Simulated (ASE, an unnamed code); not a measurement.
# MgS(100) slab (72 atoms) in motion, part 2 of 2

Wanted: a short trajectory of MgS(100) slab (72 atoms) with its pair distributions.

unnamed code; Kohn-Sham DFT, LDA, PAW (set soft_2), plane waves.

The cell: 36 Mg and 36 S. The Brillouin zone is sampled at Γ only, in a cell whose shortest periodic width is 11 Å.

So far. Step 3 (Dynamics started at 300 K): Over the second half of 324 fs the temperature averages 241 K with swings of 36 K r.m.s. The conserved energy stays within 0.047 meV/atom, peak to peak. From first frame to last Mg has the largest mean square displacement, 0.029 Å² at the end; the farthest move is 0.30 Å. The mean temperature of 241 K lies well off the 300 K of the input: without a thermostat, part of the starting kinetic energy flows into potential energy (about half from a start near a minimum).

### 5. Single point at the last frame

The last frame is solved again with fuller output, to read the electronic structure of a thermally displaced geometry.

Contents of input.yaml:

```yaml
crystal:
  lattice:
    - [11.03087, 0.0, 0.0]
    - [0.0, 11.03087, 0.0]
    - [0.0, 0.0, 21.8]
  atoms:
    - { symbol: Mg, position: [0.00259, 0.00893, 0.32517] }
    - { symbol: S, position: [0.18099, 0.16677, 0.32056] }
    - { symbol: Mg, position: [0.16583, 0.15637, 0.4422] }
    - { symbol: S, position: [0.00131, 0.33548, 0.4406] }
    [... 62 atom lines left out ...]
    - { symbol: Mg, position: [0.82992, 0.83164, 0.44006] }
    - { symbol: S, position: [0.67527, 0.99097, 0.44237] }
    - { symbol: Mg, position: [0.66915, 0.65934, 0.55656] }
    - { symbol: S, position: [0.8405, 0.82952, 0.56375] }
    - { symbol: Mg, position: [0.83202, 0.84413, 0.6723] }
    - { symbol: S, position: [0.66555, 0.00105, 0.67613] }
kpoints:
  mp_grid: { grid: [1, 1, 1] }
hamiltonian:
  xc: lda
scf:
  occupations: { method: fermi_dirac, width: 0.05 }
output:
  forces: true
  populations: true
  dos:
    method: { smearing: { sigma: 0.15 } }
    de: 0.1
    projected: { site_lists: { Mg: [Mg], S: [S] } }
  eigenvalues: true
  write_density: true
  write_potential: true
  volumetric_format: npy
  elf: true
```

On the command line:

```
$ dft run input.yaml --threads 4 --pin off --max-ram 8192MiB --backend cpu --events-out ev --progress --plain --runs-dir out
```

It took 31 s on 4 threads of Arm Neoverse V2, shared host; peak memory 2.5 GiB.

The program notes that the exchange-correlation potential is rough where the density is thin.

Numbers from this run:

```
free energy                                      : -99855.5797 eV
free energy per atom                             : -1386.8831 eV/atom
SCF cycles                                       : 8
r.m.s. force component                           : 0.3388 eV/Å
longest force                                    : 1.274 eV/Å
Fermi energy                                     : 1.648 eV
gap (highest filled to lowest empty level) : 2.803 eV
potential in mid-vacuum, over the Fermi level    : 3.926 eV
potential 4.5 Å over the upper face              : 3.943 eV
potential 4.5 Å under the lower face             : 3.909 eV
spilling of the projection                       : 0.009509
```

Neighbours are counted within 3.23 Å (Mg-S), the cutoffs taken from the dynamics.

Length of the force by element and coordination:

```
element  coordination  atoms  mean length of the force (eV/Å)  spread  least   most
     Mg           all     36                            0.580   0.218  0.213   1.13
     Mg             5     18                            0.487   0.119  0.245  0.672
     Mg             6     18                            0.672   0.252  0.213   1.13
      S           all     36                            0.490   0.255  0.153   1.27
      S             5     18                            0.386   0.151  0.153  0.708
      S             6     18                            0.594   0.293  0.254   1.27
```

Löwdin charges by element and coordination (they lack the spilled electrons, 0.076 e an atom on average):

```
element  coordination  atoms  mean charge (e)  spread  least   most
     Mg           all     36             1.43  0.0092   1.42   1.45
     Mg             5     18             1.44  0.0038   1.44   1.45
     Mg             6     18             1.43  0.0032   1.42   1.43
      S           all     36            -1.28   0.011   -1.3  -1.26
      S             5     18            -1.27  0.0053  -1.28  -1.26
      S             6     18            -1.29  0.0044   -1.3  -1.28
```

Density of states as counts of states in windows of 1 eV (from the Fermi level), total and the larger projections:

```
from (eV)  to (eV)  total   S p  Mg s   S s
      -14      -13   22.4   0.3   4.1  18.0
      -13      -12   44.7   0.4   2.6  41.5
      -12      -11    2.9   0.0   0.1   2.8
      -11       -7    0.0   0.0   0.0   0.0
       -7       -6    2.9   2.2   0.6   0.1
       -6       -5   44.6  36.0   6.6   1.3
       -5       -4   39.4  33.2   4.0   1.3
       -4       -3   37.9  35.5   1.0   0.2
       -3       -2   64.2  61.6   0.6   0.2
       -2       -1   26.9  26.3   0.1   0.0
       -1        1    0.0   0.0   0.0   0.0
        1        2    9.2   0.8   5.5   1.1
        2        3   44.8   4.3  18.6   1.3
        3        4   40.5   2.6   7.6   1.3
```

Between -26 and -14 eV lie 2 more states.

The stored curve holds about 288 of the 576 electrons; the rest, give or take the few that broadening carries across the Fermi level, lie in deeper levels below its range.

The levels nearest the highest filled one (over half full), pooled over k-points and spins:

```
level less the highest filled one (eV)  occupation
                                -0.255           2
                                -0.239           2
                                -0.193           2
                                -0.168           2
                                -0.118           2
                                     0           2
                                  2.80           0
                                  2.96           0
                                  3.38           0
                                  3.42           0
                                  3.45           0
                                  3.47           0
```

Planar average of the electrostatic potential energy along the normal, with the Fermi level as zero, after a running mean with a triangular window 4 Å wide at its base:

```
height (Å)  potential energy (eV)
       0.0                   3.93
       0.6                   3.92
       1.3                   3.92
       1.9                   3.91
       2.5                   3.91
       3.1                   3.90
       3.8                   3.84
       4.4                   3.58
       4.9                   2.59
       5.5                   0.50
       6.2                  -2.70
       6.8                  -4.62
       7.4                  -5.10
       8.0                  -4.86
       8.7                  -4.92
       9.3                  -5.32
       9.9                  -5.50
      10.5                  -5.28
      11.2                  -5.19
      11.8                  -5.36
      12.4                  -5.35
      12.9                  -5.04
      13.7                  -4.90
      14.2                  -5.05
      14.8                  -4.74
      15.4                  -3.04
      16.1                   0.10
      16.7                   2.34
      17.3                   3.53
      17.9                   3.87
      18.6                   3.94
      19.2                   3.94
      19.8                   3.94
      20.3                   3.93
      21.1                   3.93
      21.7                   3.93
```

ELF in the ca plane at fractional y = 0.001, with atoms of Mg and S within 0.2 Å of it. It is the smooth field of the valence electrons, not physical close to the nuclei.

Ten even steps from '0' (0.00) to '9' (0.88), each cell a mean:
```
00000024430699437983143413996369974210000000
00000001100479999852011103789999863100000000
00000010000136776410000001257776421000000000
00000001000001111000011100011211100000000000
00000001000013443200011000123332110000000000
00000000000258998731000002578887632000000000
00000001110599768961244215898899863100000000
00000014441598306971333317993169974210000000
00000024341399758971244117995379864200000000
00000002320268999841000013799999753100000000
00000110000024665310001001257776421000000000
00000011110000111000011000011221100000000000
00000011110012343100011000123332100000000000
00000000000257898631000002578887531000000000
00000001320489889961233116998999752100000000
00000014342499316971333317982289853100000000
00000014441499547971244217983489853100000000
00000001110379999851000015899998742100000000
00000011000125776410000001367775310000000000
00000011100001121000001000012221000000000000
00000011100012333100011000012332210000000000
00000000000257888631000001478888642100000000
00000013320589889962023203898899864200000000
00000033341698316983143423994159974210000000
```
Columns run along c (16.0 Å, from fractional 0.20 to 0.93 of the cell), rows up along a (11.0 Å). Atoms in or near the plane, at fractional coordinates: Mg at (0.33, 0.00), Mg at (0.57, 0.00), S at (0.44, 0.99), S at (0.68, 0.00), Mg at (0.33, 0.33), Mg at (0.55, 0.34), S at (0.44, 0.33), S at (0.67, 0.33), Mg at (0.33, 0.65), Mg at (0.55, 0.68), S at (0.44, 0.68), S at (0.68, 0.67).

Electrostatic potential energy in the ca plane at fractional y = 0.001, with atoms of Mg and S within 0.2 Å of it. With pseudopotentials it is smooth inside the atoms' cores, unlike the true potential.

Values in eV, 13 rows by 16 columns, each cell a mean:
```
  5   3 -12 -22  -1 -26 -12  -6 -29  -3 -21 -15   5   6   6   6
  6   5   3   2   4   2   4   3   1   3   2   4   6   6   6   6
  6   5   4   4   4   3   4   2   1   4   3   4   6   6   6   6
  5   4  -4 -14  -1 -25 -11 -15 -26   1 -19 -10   6   6   6   6
  5   3 -17 -39  -5 -29 -15 -17 -27   0 -28 -19   5   6   6   6
  5   4  -2  -9   2   0   2   1   0   4  -2   1   6   6   6   6
  5   5   4   3   4   4   4   4   3   5   4   5   5   5   6   6
  5   4  -1  -8   1 -10  -2  -6 -12   2  -8   0   6   6   6   6
  5   3 -15 -39  -6 -32 -19 -22 -36  -3 -32 -17   6   6   6   6
  5   4  -3 -15   0 -13  -4  -3  -8   2 -16  -4   6   6   6   6
  6   5   4   3   4   3   4   4   4   5   4   4   5   5   5   6
  5   5   1  -1   3   1   3   3  -1   3   1   2   5   6   6   6
  5   3 -19 -31  -2 -28 -14  -8 -35  -4 -25 -20   5   6   6   6
```
Columns run along c (16.0 Å, from fractional 0.19 to 0.92 of the cell; values clipped at the 3rd and 97th percentile), rows up along a (11.0 Å). Atoms in or near the plane, at fractional coordinates: Mg at (0.33, 0.00), Mg at (0.57, 0.00), S at (0.44, 0.99), S at (0.68, 0.00), Mg at (0.33, 0.33), Mg at (0.55, 0.34), S at (0.44, 0.33), S at (0.67, 0.33), Mg at (0.33, 0.65), Mg at (0.55, 0.68), S at (0.44, 0.68), S at (0.68, 0.67).

Mean Löwdin charges: Mg +1.43, S -1.28 e (they miss 0.95 % of the electrons, so they add up to more than the cell's charge). The largest share in the top eV of filled states is S p (99 % of the projected weight), and in the lowest eV of empty states Mg s (76 % of the projected weight). The potential stands 5.35 eV above the highest filled level over the upper face and 5.31 eV under the lower one, a reading of the ionisation potential at this level on the run's k-points, but a rough one: there is no dipole correction, and the values are taken inside the vacuum, not at the faces.

Local excerpt of 14 atoms (numbers count through the whole input) about S26, picked at random; x, y, z are measured from there.

```
atom      x      y      z  distance (Å)  bonds  Löwdin charge (e)     Fx     Fy  Fz (eV/Å)
 S26   0.00   0.00   0.00          0.00      5              -1.27  -0.31  -0.19       0.04
Mg49   1.53  -1.90   0.05          2.44      5               1.44   0.52   0.22      -0.07
Mg57   1.80   1.79  -0.12          2.54      5               1.45  -0.10   0.06       0.46
Mg27   0.00  -0.01   2.62          2.62      6               1.43  -0.28   0.13      -1.09
Mg25  -1.99  -1.96   0.09          2.80      5               1.44   0.21   0.33      -0.34
Mg33  -1.99   1.97   0.01          2.80      5               1.44   0.18  -0.42       0.27
 S52   1.65   1.87   2.46          3.50      6              -1.28   0.48   0.06       0.26
 S68   1.82  -1.91   2.49          3.63      6              -1.30  -0.40   0.35      -0.01
 S34  -0.13   3.62  -0.20          3.63      5              -1.27  -0.08   0.11       0.11
  S2  -3.64   0.03  -0.17          3.64      5              -1.27  -0.20  -0.08       0.24
 S44  -1.95  -1.89   2.50          3.69      6              -1.29   0.37   0.21       0.11
 S50   3.69   0.08  -0.23          3.70      5              -1.27  -0.12  -0.08       0.25
 S28  -2.03   1.86   2.54          3.74      6              -1.29   0.15  -0.02      -0.38
 S42  -0.05  -3.77  -0.05          3.77      5              -1.28  -0.31   0.06      -0.13
```

The column of bonds counts only the pairs Mg-S within 3.23 Å; other neighbours, such as metal atoms beside each other in a compound, aren't counted, and periodic images can show an atom twice.

### 6. Summary of results

- mean temperature, second half: 240.6 K
- temperature swing, second half: 36.4 K
- slope of the conserved energy against time, by least squares: 0.0038 meV/atom/ps
- free energy per atom: -1386.8831 eV/atom
- r.m.s. force component: 0.3388 eV/Å
- gap (highest filled to lowest empty level): 2.803 eV
- potential in mid-vacuum, over the Fermi level: 3.926 eV
- wall time of the 3 DFT runs: 26 min

What this shows: Over the second half of 324 fs the temperature averages 241 K with swings of 36 K r.m.s. The conserved energy stays within 0.047 meV/atom, peak to peak. The mean temperature of 241 K lies well off the 300 K of the input: without a thermostat, part of the starting kinetic energy flows into potential energy (about half from a start near a minimum). The run spans 0.32 ps, too short for its means to be equilibrium values. Counting bonds as in the table, 50 % of Mg atoms have 5 and as many 6 and 50 % of S atoms have 5 and as many 6 bonded neighbours. Between filled and empty levels lie 2.80 eV at Γ alone; the mesh holds the band edges only if they fold onto it, so the gap at this level can be narrower or closed, and states at the surface or the caps may set it. The potential stands 5.35 eV above the highest filled level over the upper face and 5.31 eV under the lower one, a reading of the ionisation potential at this level on the run's k-points, but a rough one: there is no dipole correction, and the values are taken inside the vacuum, not at the faces.

[Logs are printed without paths, hosts, clocks, repeated set-up lines and the standing remarks that a program may print on its own settings, such as how far it seeks lower states.]

[Hosts, paths, dates, database ids (printed as entryN), source tags and the programs' standing remarks are cut or masked in the printed files.]
